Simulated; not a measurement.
# Lattice dynamics of (ZnS)2(ZnSe)2 [0001] superlattice, started as wurtzite, part 2 of 3

Wanted: phonon frequencies of (ZnS)2(ZnSe)2 [0001] superlattice, started as wurtzite and what follows from them.

DFT PBEsol, scalar-relativistic, plane waves, PAW.

So far. Step 4 (Tight relaxation): The largest force component left is 0.21 meV/Å and the pressure is 0.000 GPa, within the tolerances set. The cell now holds 20.76 Å³/atom. The relaxed cell has a = 3.879, c = 12.747 Å (conventional setting).

The structure was built from a prototype and need not be the compound's stable phase.

### 5. Modes at Γ

The zone centre is the only wavevector solved here; it holds the modes that light can see, as far as symmetry allows. The response to a homogeneous field gives the Born charges and the dielectric tensor, and its change with displacement the Raman tensors.

input.yaml

```yaml
crystal:
  lattice:
    - [3.8788718225, 0.0, 0.0]
    - [-1.9394359112, 3.3592015363, 0.0]
    - [0.0, 0.0, 12.747485149]
  atoms:
    - { symbol: S, position: [0.3333333333, 0.6666666667, 0.1931167289] }
    - { symbol: S, position: [0.6666666667, 0.3333333333, 0.4329646708] }
    - { symbol: Se, position: [0.3333333333, 0.6666666667, 0.6812625449] }
    - { symbol: Se, position: [0.6666666667, 0.3333333333, 0.9413586123] }
    - { symbol: Zn, position: [0.3333333333, 0.6666666667, 0.0111919029] }
    - { symbol: Zn, position: [0.6666666667, 0.3333333333, 0.2501625286] }
    - { symbol: Zn, position: [0.3333333333, 0.6666666667, 0.489438116] }
    - { symbol: Zn, position: [0.6666666667, 0.3333333333, 0.7505048956] }
kpoints:
  mp_grid: { grid: [9, 9, 2] }
hamiltonian:
  xc: pbesol
scf:
  occupations: { method: fixed }
output:
  eigenvalues: true
phonons:
  method: dfpt
  dielectric: true
  rigid_motions: translations
  raman: true
```

Launch:

```
dft run input.yaml --threads 8 --pin off --max-ram 14336MiB --backend cpu --events-out ev --progress --plain --runs-dir out
```

Numbers of over 12 decimals in the logs are rounded to 6 here.

Log:

```text
[...]
Crystal: 8 atoms, lattice volume = 166.099 Å³
Basis set: ecut = 420 eV, 3283 PW (Γ), exchange–correlation on 54×54×180 points (8 copies of the dense FFT grid, shifted against one another)
Bands: 56, of which v1, the nominal top of the filled ones, is band 46 counted from 1 (45 counted from 0)
Symmetry: 6 space group operations
k-points: 50 of 162 (irreducible under 2 space group operations, time reversal used)
[...]
SCF iter   1: F=—  HF=-25747.681666 eV  |F-HF|=—  |Δ(HF+E_count)|=         —  Δρ=4.67e-3  dr2=4.08e-2  ethr=1.77e-3  ⟨swp⟩=4.9  Hψ=9869  notcnv=0  defer=372
[...]
SCF iter  12: F=-25747.668139 eV  HF=-25747.668139 eV  |F-HF|=0.00e0  |Δ(HF+E_count)|=  2.69e-10  Δρ=2.00e-7  dr2=8.06e-11  ethr=1.00e-12  ⟨swp⟩=14.6  Hψ=19617  notcnv=0
SCF 1 converged in 12 iterations: F = -25747.668139 eV  dr2 = 8.06e-11
[...]
NSCF: frozen V_eff on 4 k-points
DFPT response loops at Γ: preconditioner auto → Resta (q_TF=auto, 2.472 Å⁻¹)  ε∞=6.5 (no band partly filled); β = 1.00, the filter's whole step (`scf.mixing.beta` (0.50) is not read by the response loops at its default; to damp them type it under 1.00, their step now; it binds the ground state too); Broyden in place of MSR1
── the response to a field inside a basis, on 12×12×4 k-points: an SCF that follows is theirs, and a resumed run solves both again ──
Bands: 47, of which v1, the nominal top of the filled ones, is band 46 counted from 1 (45 counted from 0)
k-points: 156
[...]
Eigensolver: Dense (156 Hₖ)
SCF iter   1: F=—  HF=-25747.368155 eV  |F-HF|=—  |Δ(HF+E_count)|=         —  Δρ=6.89e-4  dr2=3.11e-4  ethr=1.00e-1
[...]
SCF iter  11: F=-25747.368171 eV  HF=-25747.368171 eV  |F-HF|=1.09e-11  |Δ(HF+E_count)|=  8.37e-11  Δρ=1.36e-7  dr2=2.33e-11  ethr=1.00e-12
SCF 1 converged in 11 iterations: F = -25747.368171 eV  dr2 = 2.33e-11
[...]
WARN: field response: ε∞ stands inside a basis, on 12×12×4 points; the force constants stand on the 9×9×2 k-mesh, whose period is 9.47 times the interband length at k = (0.0000, 0.0000, 0.0000), direct gap 1.437 eV, under 14: take them and everything formed from them as unconverged, and compare with a denser kpoints.mp_grid
SCF converged after 12 iterations
Free energy (F): -25747.668139 eV
[...]
Internal energy: -25747.668139 eV  (E = F + TS)
E sigma→0 (E₀):  -25747.668139 eV
Fermi energy:    6.753451 eV
[...]
--- Band table (eV; the first three rows and the last of 50) ---
  k-point 0: bands = [... 42 lower, 6.2869, 6.3945, 6.7535, 6.7535, 8.1904, 9.0227, 9.6905, 9.8067, ... 6 higher]
  k-point 1: bands = [... 42 lower, 6.3496, 6.3496, 6.7240, 6.7240, 9.0064, 9.0972, 9.3804, 9.6285, ... 6 higher]
  k-point 2: bands = [... 42 lower, 5.8954, 6.1004, 6.2947, 6.6199, 8.9275, 9.6046, 10.2891, 10.4469, ... 6 higher]
  k-point 49: bands = [... 42 lower, 4.6449, 4.9545, 5.2361, 5.4778, 10.4719, 10.5919, 11.1480, 11.3871, ... 6 higher]
--- Phonons (Γ-DFPT): 16 representative perturbations + reference, on 50 of 162 k-points (Σ response iterations 61) ---
  k mesh reduced under 2 symmetry operations, with k and −k counted as one. Each operation leaves every solved perturbation unchanged. A smaller set is not considered because the run solves the response to a homogeneous field
  ASR residual: 1.322e-4 → 0.000e0 eV/Å²; symmetrization residual: 4.581e-5 eV/Å²
  ASR residual per site (eV/Å²): 1.32e-4 4.18e-5 3.19e-5 2.58e-5 2.01e-5 1.14e-4 1.75e-5 8.37e-5
  Γ frequencies (cm⁻¹): 0.00 0.00 0.00 45.00 45.00 48.86 48.86 63.76 63.76 124.77 127.72 185.42 218.99 218.99 221.65 221.65 222.61 229.98 261.51 261.51 265.63 265.63 302.74 330.08
  ε∞ (high-frequency dielectric tensor):
        6.606499     0.000000     0.000000
        0.000000     6.606499     0.000000
        0.000000     0.000000     6.696822
  ε⁰ (static dielectric tensor: ions relaxed, cell fixed):
        9.327565    -0.000000     0.000000
       -0.000000     9.327565     0.000000
        0.000000     0.000000     9.839977
  ε⁰ − ε∞ (ionic part):
        2.721066    -0.000000     0.000000
       -0.000000     2.721066     0.000000
        0.000000     0.000000     3.143154
  softest optical mode at Γ: 45.00 cm⁻¹; the repairs (sum rule, projections) moved no ω² at Γ by more than (3.23 cm⁻¹)²
  Born effective charges Z* (e; rows j = field, columns β = displacement):
    site 0:
        -1.98194   -0.00000   -0.00000
         0.00000   -1.98194   -0.00000
        -0.00000   -0.00000   -2.18832
    site 1:
        -1.98687   -0.00000   -0.00000
        -0.00000   -1.98687   -0.00000
        -0.00000   -0.00000   -2.18915
    site 2:
        -1.84041   -0.00000   -0.00000
        -0.00000   -1.84041   -0.00000
        -0.00000   -0.00000   -1.89974
    site 3:
        -1.84206   -0.00000   -0.00000
        -0.00000   -1.84206   -0.00000
        -0.00000   -0.00000   -1.88995
    site 4:
         1.90532    0.00000    0.00000
         0.00000    1.90532    0.00000
         0.00000    0.00000    1.94681
    site 5:
         1.96345   -0.00000    0.00000
         0.00000    1.96345    0.00000
         0.00000    0.00000    2.17890
    site 6:
         1.92180    0.00000    0.00000
         0.00000    1.92180    0.00000
         0.00000    0.00000    2.14539
    site 7:
         1.86071    0.00000    0.00000
         0.00000    1.86071    0.00000
         0.00000    0.00000    1.89607
  Z* charge neutrality: 2.406e-2 e pre-enforcement
  solved inside a basis spanned on kpoints, on 12×12×4 k-points transformed towards the longest dipole: ε∞ is read to err by 4.7e-2, Z* by 2.7e-2 e (field_mesh: kpoints solves on kpoints); Z* is corrected for what the basis lacks
  Raman tensors (in the event stream and the table raman_tensors.tsv): an entry may err by 1.3e0 Å², one of the second-order susceptibility by 1.1e1 pm/V (basis, points and sum rule); their sum over the sites missed zero by 1.287e-2 Å² ahead of its enforcement
  optical modes at Γ without the LO–TO term, one row a degenerate level:
      ω (cm⁻¹)  modes    IR ((D/Å)²/amu)  static Raman (Å⁴/amu)  depolarisation
         45.00      2             0.0003                 0.0293           0.750
         48.86      2             0.0009                 0.1211           0.750
         63.76      2             0.0002                 0.0023           0.750
        124.77      1             0.0712                 8.7972           0.003
        127.72      1             0.0519                 0.8490           0.009
        185.42      1             0.0008                 0.3512           0.005
        218.99      2             0.9747                 0.0373           0.750
        221.65      2             7.5099                 0.1889           0.750
        222.61      1             6.6707                 0.7863           0.004
        229.98      1             1.7565                 9.2976           0.001
        261.51      2            15.7689                 3.1880           0.750
        265.63      2             1.3745                 6.4601           0.750
        302.74      1             6.3079                 7.4278           0.176
        330.08      1             0.0391                 5.7656           0.012
  optical modes at Γ + LO–TO along q̂ = [1.0000, 0.0000, 0.0000]:
      ω (cm⁻¹)  modes    IR ((D/Å)²/amu)  static Raman (Å⁴/amu)  depolarisation
         45.00      1             0.0001                 0.0146           0.750
         45.00      1             0.0001                 0.0142           0.750
         48.86      1             0.0004                 0.0605           0.750
         48.86      1             0.0002                 0.0590           0.750
         63.76      1             0.0001                 0.0012           0.750
         63.76      1             0.0000                 0.0010           0.750
        124.77      1             0.0712                 8.7972           0.003
        127.72      1             0.0519                 0.8490           0.009
        185.42      1             0.0008                 0.3512           0.005
        218.99      1             0.4874                 0.0187           0.750
        219.24      1             0.0060                 0.0732           0.750
        221.65      1             3.7549                 0.0945           0.750
        222.61      1             6.6707                 0.7863           0.004
        229.98      1             1.7565                 9.2976           0.001
        230.22      1             0.8678                 0.5851           0.750
        261.51      1             7.8844                 1.5940           0.750
        265.28      1             0.0123                 2.7725           0.750
        265.63      1             0.6873                 3.2300           0.750
        299.16      1            11.9282                 0.3648           0.750
        302.74      1             6.3079                 7.4278           0.176
        330.08      1             0.0391                 5.7656           0.012
  optical modes at Γ + LO–TO along q̂ = [0.0000, 1.0000, 0.0000]:
      ω (cm⁻¹)  modes    IR ((D/Å)²/amu)  static Raman (Å⁴/amu)  depolarisation
         45.00      1             0.0001                 0.0146           0.750
         45.00      1             0.0001                 0.0142           0.750
         48.86      1             0.0004                 0.0605           0.750
         48.86      1             0.0002                 0.0590           0.750
         63.76      1             0.0001                 0.0012           0.750
[...]
optical modes at Γ + LO–TO along q̂ = [0.0000, 0.0000, 1.0000]:
      ω (cm⁻¹)  modes    IR ((D/Å)²/amu)  static Raman (Å⁴/amu)  depolarisation
[...]
63.76      2             0.0002                 0.0023           0.750
        125.08      1             0.0223                 9.6473           0.008
        127.99      1             0.0237                 0.4682           0.147
        185.42      1             0.0002                 0.3597           0.008
        218.99      2             0.9747                 0.0373           0.750
        221.65      2             7.5099                 0.1889           0.750
        228.09      1             0.0793                 9.6477           0.016
        248.90      1             3.7755                10.1016           0.654
        261.51      2            15.7689                 3.1880           0.750
        265.63      2             1.3745                 6.4601           0.750
        327.81      1             5.9802                19.9598           0.122
        331.72      1             5.0169                 2.8405           0.743
```

Wall time 23 min (8 threads of Arm Neoverse V2, shared host); peak memory 5.5 GiB.

This step gave:

* sum-rule residual before enforcement: 1.32e-4 eV/Å²
* miss of the charge sum rule: 0.02406 e
* estimated error of the dielectric tensor: 0.04702
* estimated error of the Born charges: 0.02701 e
* point group: 3m
* highest optical mode at the zone centre (no LO-TO term): 330.1 cm⁻¹
* lowest optical zone-centre mode: 45 cm⁻¹
* mean high-frequency dielectric constant: 6.637
* largest Born charge (third of the trace): -2.054 e
* mean static dielectric constant: 9.498
* top of the zone-centre spectrum with the field: 331.7 cm⁻¹

Without the LO-TO term. Patterns of degenerate modes are one choice out of their space. Modes at Γ, with each element's share of the kinetic energy:

```
mode  frequency (cm⁻¹)  symmetry  S %  Se %  Zn %
   1               0.0  acoustic   13    33    54
   2               0.0  acoustic   13    33    54
   3               0.0  acoustic   13    33    54
   4              45.0         E    3    47    50
   5              45.0         E    3    47    50
   6              48.9         E   17    21    62
   7              48.9         E   17    21    62
   8              63.8         E   23     4    72
   9              63.8         E   23     4    72
  10             124.8        A1    7    34    59
  11             127.7        A1   13    21    66
  12             185.4        A1    5     5    90
  13             219.0         E    0    48    52
  14             219.0         E    0    48    52
  15             221.7         E    0    47    53
  16             221.7         E    0    47    53
  17             222.6        A1    4    48    49
  18             230.0        A1    3    55    42
  19             261.5         E   70     0    30
  20             261.5         E   70     0    30
  21             265.6         E   73     0    26
  22             265.6         E   73     0    26
  23             302.7        A1   70     5    26
  24             330.1        A1   86     0    14
```

Displacements in mode 4 (45.0 cm⁻¹), the largest set to 1:
```
S1  -0.02 -0.44  0.00
S2   0.01  0.19  0.00
Se3  0.05  0.96  0.00
Se4 -0.04 -0.79  0.00
Zn5 -0.04 -0.87  0.00
Zn6 -0.02 -0.44  0.00
Zn7  0.01  0.23  0.00
Zn8  0.05  1.00  0.00
```

Displacements in mode 15 (221.7 cm⁻¹), the largest set to 1:
```
S1   0.00  0.04  0.00
S2   0.00  0.01  0.00
Se3  0.00 -0.85  0.00
Se4  0.00 -0.38  0.00
Zn5  0.00  0.44  0.00
Zn6  0.00 -0.02  0.00
Zn7  0.00  0.04  0.00
Zn8  0.00  1.00  0.00
```

Optical modes at the zone centre, without and with the macroscopic field of the longitudinal modes; each column is sorted by frequency, so a row need not hold one and the same mode. Modes with and without the field, by row:

```
rank among optical modes  no field (cm⁻¹)  q along (1, 0, 0) (cm⁻¹)  q along (0, 0, 1) (cm⁻¹)
                       1               45                        45                        45
                       2               45                        45                        45
                       3             48.9                      48.9                      48.9
                       4             48.9                      48.9                      48.9
                       5             63.8                      63.8                      63.8
                       6             63.8                      63.8                      63.8
                       7            124.8                     124.8                     125.1
                       8            127.7                     127.7                       128
                       9            185.4                     185.4                     185.4
                      10              219                       219                       219
                      11              219                     219.2                       219
                      12            221.7                     221.7                     221.7
                      13            221.7                     222.6                     221.7
                      14            222.6                       230                     228.1
                      15              230                     230.2                     248.9
                      16            261.5                     261.5                     261.5
                      17            261.5                     265.3                     261.5
                      18            265.6                     265.6                     265.6
                      19            265.6                     299.2                     265.6
                      20            302.7                     302.7                     327.8
                      21            330.1                     330.1                     331.7
```

Born charge (rows field, columns displacement) (e), principal values of the symmetric part by kind of site:

```
atom  atoms with these values    low  middle   high   mean
  S1                        2  -2.19   -1.98  -1.98  -2.05
 Se3                        2  -1.90   -1.84  -1.84  -1.86
 Zn5                        1   1.91    1.91   1.95   1.92
 Zn6                        1   1.96    1.96   2.18   2.04
 Zn7                        1   1.92    1.92   2.15   2.00
 Zn8                        1   1.86    1.86   1.90   1.87
```

In full for Zn8:

```
1.86 0.00 0.00
0.00 1.86 0.00
0.00 0.00 1.90
```

High-frequency dielectric tensor:

```
6.61 0.00 0.00
0.00 6.61 0.00
0.00 0.00 6.70
```

Static dielectric tensor (ions relaxed, fixed cell):

```
9.33 0.00 0.00
0.00 9.33 0.00
0.00 0.00 9.84
```

Transverse modes. Lines of the infrared spectrum (strongest = 100):

```
position (cm⁻¹)  relative intensity
             45                 0.0
             49                 0.0
             64                 0.0
            125                 0.5
            128                 0.3
            185                 0.0
            219                 6.2
            222                  48
            223                  42
            230                  11
            262                 100
            266                 8.7
            303                  40
            330                 0.2
```

Activity x (w_L - w)^4 (n + 1)/w, 532 nm, 300 K; the tensors are static ones, while 532 nm light lies above the computed direct gap, where resonance would change the heights; modes without the macroscopic field alone. Raman lines, with heights relative to the strongest:

```
position (cm⁻¹)  relative intensity
             45                 2.2
             49                 7.7
             64                 0.1
            125                 100
            128                 9.3
            185                 2.0
            219                 0.2
            222                 0.8
            223                 3.4
            230                  38
            262                  11
            266                  21
            303                  20
            330                  13
```

(Continued in part 3 of 3.)

[Logs are printed without paths, hosts, clocks, repeated set-up lines and the standing remarks that a program may print on its own settings, such as how far it seeks lower states.]

[Hosts, paths, dates, database ids (printed as entryN), source tags and the programs' standing remarks are cut or masked in the printed files.]
